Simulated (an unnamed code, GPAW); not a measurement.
# Conductance and thermopower of pyrimidinedithiol between aluminium chains from a single Breit-Wigner resonance

The conductance of a molecular junction is often summed up by the position and the width of one level. If that works, three points on a transmission peak replace the whole curve, and the thermopower follows from the same two parameters. We try this for pyrimidinedithiol between two monatomic Al chains, using the peak nearest to the Fermi level, and ask how far down its flank the single level can be trusted.

## One level between two leads

A level ε₀ loses electrons to the left and right leads at rates set by the widths Γ_L and Γ_R. We take both widths as independent of energy, which is the wide-band limit. With Γ = Γ_L + Γ_R, the retarded Green's function of the level is

G^r = 1/(E − ε₀ + iΓ/2)

For coherent, elastic transport the transmission is

T = Γ_LΓ_R|G^r|² = Γ_LΓ_R/[(E − ε₀)² + Γ²/4]

Its inverse is a parabola:

1/T = a(E − ε₀)² + 1/T_max, with a = 1/(Γ_LΓ_R)

Three points therefore fix everything. At the top T_max = 4Γ_LΓ_R/Γ², so that

Γ = 2/√(aT_max)

With the Fermi level as zero of energy, the conductance is G = G₀T(E_F). To leading order in temperature, Mott's formula gives the thermopower:

S = −(π²k_B²Θ/3e) d ln T/dE, with d ln T/dE = 2ε₀/(ε₀² + Γ²/4)

## Data

| quantity | symbol | value | unit | origin |
| --- | --- | --- | --- | --- |
| grid energy of the highest point of the peak, from the Fermi level | E_1 | 0.5750 | eV | computed [1] |
| grid step | δ | 0.02500 | eV | computed [1] |
| transmission per spin one step below that point | T_- | 0.7158 | – | computed [1] |
| transmission at that point | T_1 | 0.7452 | – | computed [1] |
| transmission one step above | T_+ | 0.7433 | – | computed [1] |
| temperature | Θ | 300 | K | chosen condition |
| level of the transmission function | level | PBE, dzp atomic-orbital basis | – | computed [1] |
| energy of the lowest transmission on the far side of the Fermi level | E_min | −0.450 | eV | computed [1] |
| transmission there | T_min | 7.43×10⁻¹¹ | – | computed [1] |
| energy of the next maximum beyond it | E_next | −0.500 | eV | computed [1] |
| transmission there | T_next | 3.04×10⁻⁹ | – | computed [1] |

[1] Computed: GPAW 26.7.0, PAW setups; Landauer transmission from Green's functions with principal layers (ASE), zero bias.

Constants: ħ = 6.5821×10⁻¹⁶ eV s; G_0 = 7.7481×10⁻⁵ S; k_B = 8.6173×10⁻⁵ eV/K.

## The resonance from three points

Around the highest grid point E₁ we write 1/T = 1/T₁ + b(E − E₁) + a(E − E₁)². The neighbouring points give the curvature

a = (1/T₋ + 1/T₊ − 2/T₁)/(2δ²) = (1/0.7158 + 1/0.7433 − 2/0.7452)/(2 × 0.02500²) = 46.84 eV⁻²

and the slope

b = (1/T₊ − 1/T₋)/(2δ) = −0.05169/(2 × 0.02500) = −1.034 eV⁻¹

The numerator of a is only about 0.06, a small difference of larger numbers. Rounding of the transmissions still moves it by less than one per cent.

The vertex of the parabola gives the position and the height:

ε₀ = E₁ − b/(2a) = 0.5750 + 1.034/(2 × 46.84) = 0.5860 eV

T_max = 1/(1/T₁ − b²/(4a)) = 1/(1/0.7452 − 0.005706) = 0.748

The width follows:

Γ = 2/√(46.84 × 0.748) = 0.338 eV

Since T_max = 1 − [(Γ_L − Γ_R)/Γ]², the height corresponds to

|Γ_L − Γ_R|/Γ = √(1 − 0.748) = 0.50

Read literally, one lead couples three times as strongly as the other. The grid step and the imaginary energy of 10⁻⁴ eV used in the calculation are both small against Γ, so neither explains the missing height. Unequal couplings could, and so could interference with a background; the fit cannot tell the two apart. The structure of the two contacts bears on this choice. It comes from a separate relaxation of the junction, which is left out here, so the factor of three remains a reading of the fit, not a statement about the contacts.

The lifetime on the level is

τ = ħ/Γ = 6.5821×10⁻¹⁶ eV s/0.338 eV = 1.95 fs

This is short against molecular vibration periods, roughly 10 fs and longer, which supports the neglect of vibrations as a first approximation.

## Down to the Fermi level

T(E_F) = T_max(Γ/2)²/[ε₀² + (Γ/2)²] = 0.02136/0.3720 = 0.0574

G = 7.7481×10⁻⁵ S × 0.0574 = 4.45 µS

The logarithmic slope is

d ln T/dE = 2 × 0.5860/[0.5860² + (0.338/2)²] = 3.15 eV⁻¹

With k_B in eV/K, dividing by e turns eV/K into V/K:

S = −(π²/3) × (8.6173×10⁻⁵)² × 300 × 3.15 V/K = −23.1 µV/K

The negative sign belongs to a level above the Fermi level, an empty, LUMO-like resonance.

## Against the full transmission

The reference is the Landauer transmission with all orbitals, at the PBE level, from which the three fitted points were also taken. The comparison therefore tests the shape of the resonance, not the level position that PBE gives.

| quantity | model | reference value | unit | model less reference |
| --- | --- | --- | --- | --- |
| transmission at the Fermi level | 0.0574 | 0.0285 (a) | – | +0.0289 (+101 %) |
| thermopower | −23.1 | −36.4 (a) | µV/K | +13.3 (+37 %) |

(a) Full calculation, as in [1].

full transmission and single resonance round the Fermi level (the reference) (computed: GPAW 26.7.0, PAW setups; Landauer transmission from Green's functions with principal layers (ASE), zero bias):

| E − E_F (eV) | T, full | T, single level |
| --- | --- | --- |
| −0.150 | 0.0123 | 0.0375 |
| −0.0750 | 0.0192 | 0.0459 |
| 0 | 0.0285 | 0.0574 |
| 0.0750 | 0.0405 | 0.0737 |
| 0.150 | 0.0577 | 0.0977 |
| 0.250 | 0.0992 | 0.151 |
| 0.325 | 0.162 | 0.221 |
| 0.400 | 0.285 | 0.338 |
| 0.475 | 0.498 | 0.523 |
| 0.550 | 0.716 | 0.716 |
| 0.625 | 0.715 | 0.710 |

The model's conductance is twice the computed one, and its thermopower is too small in magnitude by 13.3 µV/K. The row at 0.550 eV is a fitted point and tests nothing. Below it, the ratio of model to full transmission grows steadily: the model is about 5 % too high at 0.475 eV, and the ratio reaches roughly 1.5 at 0.250 eV, 2.0 at the Fermi level and 3.0 at −0.150 eV.

Mott's formula is not at fault. Between −0.0750 and 0.0750 eV the full transmission rises by a factor 0.0405/0.0192, about 2.1, which means a logarithmic slope of about 5 eV⁻¹. Put into Mott's formula in place of 3.15 eV⁻¹, it removes practically the whole miss in S. What fails is the shape of the tail.

## Interference or a band edge?

Destructive interference could lower the tail, and so could widths that shrink towards lower energy. The minimum at −0.450 eV helps to decide. Near a simple zero of the amplitude, T grows as the square of the distance. Scaled from the value at −0.150 eV, it should have recovered to some 10⁻⁴ at −0.500 eV. The computed value there is 3.04×10⁻⁹, and this is already a local maximum.

Such values suggest a closed energy window, in which the leads offer no channel that couples to the molecule. The widths are then only of the order of the imaginary energy, and about 1 eV from the level T is of order (10⁻⁴)² = 10⁻⁸ or less. On this reading the residual transmission is numerical.

A band edge also gives the right size of the miss. For the end atom of a half-infinite chain with hopping t, at energy x from the band centre, removing one atom leaves the same chain:

g = 1/(x − t²g), hence |Im g| = √(4t² − x²)/(2t²)

Each width is proportional to |Im g|, so near the lower band edge Γ_LΓ_R grows linearly with the distance from it. If we place that edge at roughly −0.4 eV, the product at the Fermi level is about 0.4 of its value at the resonance. The full transmission is 0.0285/0.0574 = 0.497 of the model's. The same factor adds about 2.5 eV⁻¹ to the logarithmic slope, where about 2 is needed. Both corrections are somewhat too strong, and the distance to the upper band edge, which also enters the product, works against them.

The band edge is thus argued from the transmission alone. The same calculation also counts the open channels of the leads at each energy, and that count is not used here. If it fell to zero around the minimum, the closed window would be shown. If channels stayed open there, the argument would hold only if their symmetry kept them from coupling to the molecule. Weaker interference with other levels may still contribute.

## What the miss says about this junction

The single resonance can be trusted near the top of the peak and about 0.1 eV down its lower flank, where it is still within about 5 % of the full transmission. At the Fermi level it gives the right sign of the thermopower and the right order of magnitude of the conductance, but no better than a factor of two. Judged by the transmission alone, without the channel count, the likely reason lies in the leads: the band of the monatomic Al chain that couples to the molecule appears to end a few tenths of an eV below the Fermi level, and the coupling fades towards that edge. Bulk electrodes without such an edge would remove this source of error.

For a real junction the level position is the larger doubt. Semilocal functionals place empty molecular levels too low, often by something like 1 eV. As the tail falls roughly as 1/ε₀², a shift of that size would lower the conductance several times over, in the model and in the full calculation alike.

Wall times in the study that this comes from, which may hold more runs than are used here (Al7HC2SN, 24 atoms, k-mesh 1×1×2), on shared hosts:

| program | run | level | cutoff | basis | transverse mesh | hardware | wall time |
| --- | --- | --- | --- | --- | --- | --- | --- |
| unnamed code | relaxation of atoms | PBE | 420 eV | – | – | 4 threads of Arm Neoverse N1 | 10 min |
